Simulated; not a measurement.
# SiC/AlN/HfN: a contact from a semiconductor to a metal

Wanted: barrier heights, local density of states and T(E) for SiC/AlN/HfN. The semiconductor is SiC zinc blende(111), undoped, with its far face capped by hydrogen, and the metal is HfN rock salt(111), with AlN zinc blende(111) between them (whole bilayers). After relaxation the nearest pair at the metal is Hf–Al at 3.22 Å, at a slant. The common net has a side of 3.111 Å, which strains the semiconductor by +0.4 %, the layer between by +0.0 % and the metal by -2.9 %, against typed lattice constants near PBE's. The first steps treat the bulk crystals alone.

Program: an electronic-structure code. Level of theory: PBE DFT, plane waves, PAW files, in the first sound run; inputs show where later runs differ. Results are calculated unless marked as measured.

Most raw output is cut from this account.

**1. Starting point**

It takes space group R3m (No. 160, trigonal). Conventional cell: a = 3.111 Å, b = 3.111 Å, c = 7.563 Å, α = 90.00°, β = 90.00°, γ = 120.00°. Nearest to Si lie 4 C at 1.89 to 1.90 Å. C has 4 Si at 1.89 to 1.90 Å nearest. Farther neighbours are not listed.

**2. Layer spacing of the electrode, electrode SiC zinc blende(111)**

The electrode is held to the junction's net and relaxed along the normal; its spacing is used for the ideal lead layers.

The input, input.yaml:

```yaml
crystal:
  lattice:
    - [3.111, 0.0, 0.0]
    - [-1.5555, 2.6942050312, 0.0]
    - [0.0, 0.0, 7.5625965003]
  atoms:
    - { symbol: Si, position: [0.0, 0.0, 0.0] }
    - { symbol: C, position: [0.0, 0.0, 0.25] }
    - { symbol: Si, position: [0.3333333333, 0.6666666667, 0.3333333333] }
    - { symbol: C, position: [0.3333333333, 0.6666666667, 0.5833333333] }
    - { symbol: Si, position: [0.6666666667, 0.3333333333, 0.6666666667] }
    - { symbol: C, position: [0.6666666667, 0.3333333333, 0.9166666667] }
kpoints:
  mp_grid: { grid: [12, 12, 4] }
scf:
  occupations: { method: fermi_dirac, width: 0.1 }
  max_iter: 150
hamiltonian:
  xc: pbe
relax:
  f_tol: 0.01
  max_steps: 40
  cell: { fix: [a, b, angles] }
```

Run with:

```
$ dft run input.yaml --threads 4 --pin off --max-ram 10240MiB --backend cpu --events-out ev --progress --plain --runs-dir out
```

Elapsed: 8.9 s, on 4 threads of Arm Neoverse V2, shared host; peak memory 0.42 GiB.

Step by step:

```
step  energy less that of the first step (eV)  largest force component (eV/Å)  pressure (GPa)  volume (Å³)
   1                                   0.0000                          0.0666           -1.24        63.39
   2                                  -0.0004                          0.0539           -1.56        63.48
   3                                  -0.0006                          0.0172           -1.72        63.53
   4                                  -0.0006                          0.0013           -1.71        63.53
  5*                                  -0.0009                          0.0013           -1.71        63.53
```

Relaxation steps marked * repeat the geometry before them on a plane-wave basis chosen anew for their cell, so energy and pressure can jump there.

Forces are held to the 18 operations that the run works with; a distortion that breaks them can't arise in this run.

```
conventional cell, symmetrised  before  after  change
                         a (Å)   3.111  3.111  +0.0 %
                         b (Å)   3.111  3.111  +0.0 %
                         c (Å)   7.563  7.579  +0.2 %
              volume (Å³/atom)   10.56  10.59  +0.2 %
```

Final coordinates:

```cif
data_structure
_symmetry_space_group_name_H-M 'P 1'
_symmetry_Int_Tables_number 1
_cell_length_a 3.1110
_cell_length_b 3.1110
_cell_length_c 7.5792
_cell_angle_alpha 90.000
_cell_angle_beta 90.000
_cell_angle_gamma 120.000
_cell_volume 63.53
loop_
_atom_site_label
_atom_site_type_symbol
_atom_site_fract_x
_atom_site_fract_y
_atom_site_fract_z
_atom_site_occupancy
Si1 Si 0.00000 0.00000 0.99984 1
C2 C 0.00000 0.00000 0.25016 1
Si3 Si 0.33333 0.66667 0.33317 1
C4 C 0.33333 0.66667 0.58349 1
Si5 Si 0.66667 0.33333 0.66651 1
C6 C 0.66667 0.33333 0.91683 1
```

Numbers from this step:

```
free energy  : -2661.4762 eV
Fermi energy : 9.975 eV
pressure     : -1.708 GPa
```

**3. The strained electrode, electrode HfN rock salt(111)**

System of this step: HfN. The structure is trigonal, space group R-3m (No. 166). The conventional cell has a = 3.111 Å, b = 3.111 Å, c = 8.004 Å, α = 90.00°, β = 90.00°, γ = 120.00°. Hf has 6 N at 2.24 Å nearest. Nearest to N lie 6 Hf at 2.24 Å. Farther neighbours and most contacts between anions are not listed.

input.yaml, the sections that differ from step 2:

```yaml
crystal:
  lattice:
    - [3.111, 0.0, 0.0]
    - [-1.5555, 2.6942050312, 0.0]
    - [0.0, 0.0, 8.0042694562]
  atoms:
    - { symbol: Hf, position: [0.0, 0.0, 0.0] }
    - { symbol: "N", position: [0.3333333333, 0.6666666667, 0.1666666667] }
    - { symbol: Hf, position: [0.6666666667, 0.3333333333, 0.3333333333] }
    - { symbol: "N", position: [0.0, 0.0, 0.5] }
    - { symbol: Hf, position: [0.3333333333, 0.6666666667, 0.6666666667] }
    - { symbol: "N", position: [0.6666666667, 0.3333333333, 0.8333333333] }
# kpoints, scf, hamiltonian, relax: as in step 2
```

Wall time 20 s (4 threads); peak memory 0.52 GiB; 76 s of CPU time.

This run has no spin polarisation although its electron count is odd.

Step by step:

```
step  energy less that of the first step (eV)  largest force component (eV/Å)  pressure (GPa)  volume (Å³)
   1                                   0.0000                          0.0000           14.84        67.09
   2                                  -0.0059                          0.0000            8.05        68.58
   3                                  -0.0152                          0.0000           10.56        68.01
   4                                  -0.0152                          0.0000           10.63        67.99
  5*                                  -0.0184                          0.0000           10.68        67.99
   6                                  -0.0184                          0.0000           10.61        68.01
  7*                                  -0.0184                          0.0000           10.61        68.01
```

Relaxation steps marked * repeat the geometry before them on a plane-wave basis chosen anew for their cell, so energy and pressure can jump there.

Forces are held to the 36 operations that the run works with; a distortion that breaks them can't arise in this run.

```
conventional cell, symmetrised  before  after  change
                         a (Å)   3.111  3.111  +0.0 %
                         b (Å)   3.111  3.111  +0.0 %
                         c (Å)   8.004  8.114  +1.4 %
              volume (Å³/atom)   11.18  11.34  +1.4 %
```

Final coordinates:

```xyz
6
Lattice="3.1110 0.0000 0.0000 -1.5555 2.6942 0.0000 0.0000 0.0000 8.1141" Properties=species:S:1:pos:R:3 pbc="T T T"
Hf    0.0000    0.0000    0.0000
N     0.0000    1.7961    1.3524
Hf    1.5555    0.8981    2.7047
N     0.0000    0.0000    4.0571
Hf    0.0000    1.7961    5.4094
N     1.5555    0.8981    6.7618
```

This step gave:

```yaml
free_energy: -48325.8792 eV
fermi_energy: 24.25 eV
pressure: 10.61 GPa
```

**4. Relaxing the interfaces**

System of this step: SiC/AlN/HfN. The cell holds 18 atoms: 3 C, 3 Si, 5 N, 3 Al, 3 Hf and 1 H. Cell: a = 3.111 Å, b = 3.111 Å, c = 37.010 Å, α = 90.0°, β = 90.0°, γ = 120.0°. Vacuum lies along c.

The bonds at the contact set its dipole, and with it the barrier heights, so the interface is relaxed first in a short slab. The dipole correction removes the field between the unlike outer faces.

The input, input.yaml:

```yaml
crystal:
  lattice:
    - [3.111, 0.0, 0.0]
    - [-1.5555, 2.6942050312, 0.0]
    - [0.0, 0.0, 37.0096077013]
  atoms:
    - { symbol: C, position: [0.0, 0.0, 0.2161600864] }
    - { symbol: Si, position: [0.33333333, 0.66666667, 0.2331885397] }
    - { symbol: C, position: [0.33333333, 0.66666667, 0.2842738995] }
    - { symbol: Si, position: [0.66666667, 0.33333333, 0.3013023528] }
    - { symbol: C, position: [0.66666667, 0.33333333, 0.3523877125] }
    - { symbol: Si, position: [0.0, 0.0, 0.3694161658] }
    - { symbol: "N", position: [0.0, 0.0, 0.419943586] }
    - { symbol: Al, position: [0.33333333, 0.66666667, 0.4371046394] }
    - { symbol: "N", position: [0.33333333, 0.66666667, 0.4885877994] }
    - { symbol: Al, position: [0.66666667, 0.33333333, 0.5057488528] }
    - { symbol: "N", position: [0.66666667, 0.33333333, 0.5572320128] }
    - { symbol: Al, position: [0.0, 0.0, 0.5743930662] }
    - { symbol: Hf, position: [0.33333333, 0.66666667, 0.6396562821] }
    - { symbol: "N", position: [0.66666667, 0.33333333, 0.67570219] }
    - { symbol: Hf, position: [0.0, 0.0, 0.7117480978] }
    - { symbol: "N", position: [0.33333333, 0.66666667, 0.7477940057] }
    - { symbol: Hf, position: [0.66666667, 0.33333333, 0.7838399136] }
    - { symbol: H, position: [0.0, 0.0, 0.1864380746] }
kpoints:
  mp_grid: { grid: [8, 8, 1] }
scf:
  occupations: { method: fermi_dirac, width: 0.1 }
  max_iter: 150
hamiltonian:
  xc: pbe
efield:
  axis: 3
  dipole_correction: true
relax:
  f_tol: 0.04
  max_steps: 60
output:
  forces: true
```

It took 40 s on 4 threads; peak memory 0.96 GiB.

The steps of the relaxation:

```
step  energy less that of the first step (eV)  largest force component (eV/Å)
   1                                   0.0000                          1.5524
   2                                  -0.2101                          0.9673
   3                                  -0.3030                          0.6017
   4                                  -0.3355                          0.2904
   5                                  -0.3390                          0.0743
   6                                  -0.3393                          0.0144
```

The run keeps the 6 symmetry operations that it works with, so distortions that break them were not tested.

The atoms that moved most (Å):

```
atom     dx     dy      dz  length
Hf17  0.000  0.000   0.265   0.265
 N14  0.000  0.000   0.256   0.256
Hf15  0.000  0.000   0.241   0.241
Hf13  0.000  0.000   0.223   0.223
 N16  0.000  0.000   0.221   0.221
  N7  0.000  0.000  -0.170   0.170
  N9  0.000  0.000  -0.160   0.160
 N11  0.000  0.000  -0.143   0.143
```

This step gave:

```
free energy  : -53386.7958 eV
Fermi energy : 8.192 eV
```

The largest force component on a free atom ends at 0.014 eV/Å. At one or more of this run's solves the program warned of density in the dipole ramp over its bound, where dipole, forces and levels can be off.

[end of part 1 of 3]

[Logs are printed without paths, hosts, clocks, repeated set-up lines and the standing remarks that a program may print on its own settings, such as how far it seeks lower states.]

[Hosts, paths, dates, database ids (printed as entryN), source tags and the programs' standing remarks are cut or masked in the printed files.]
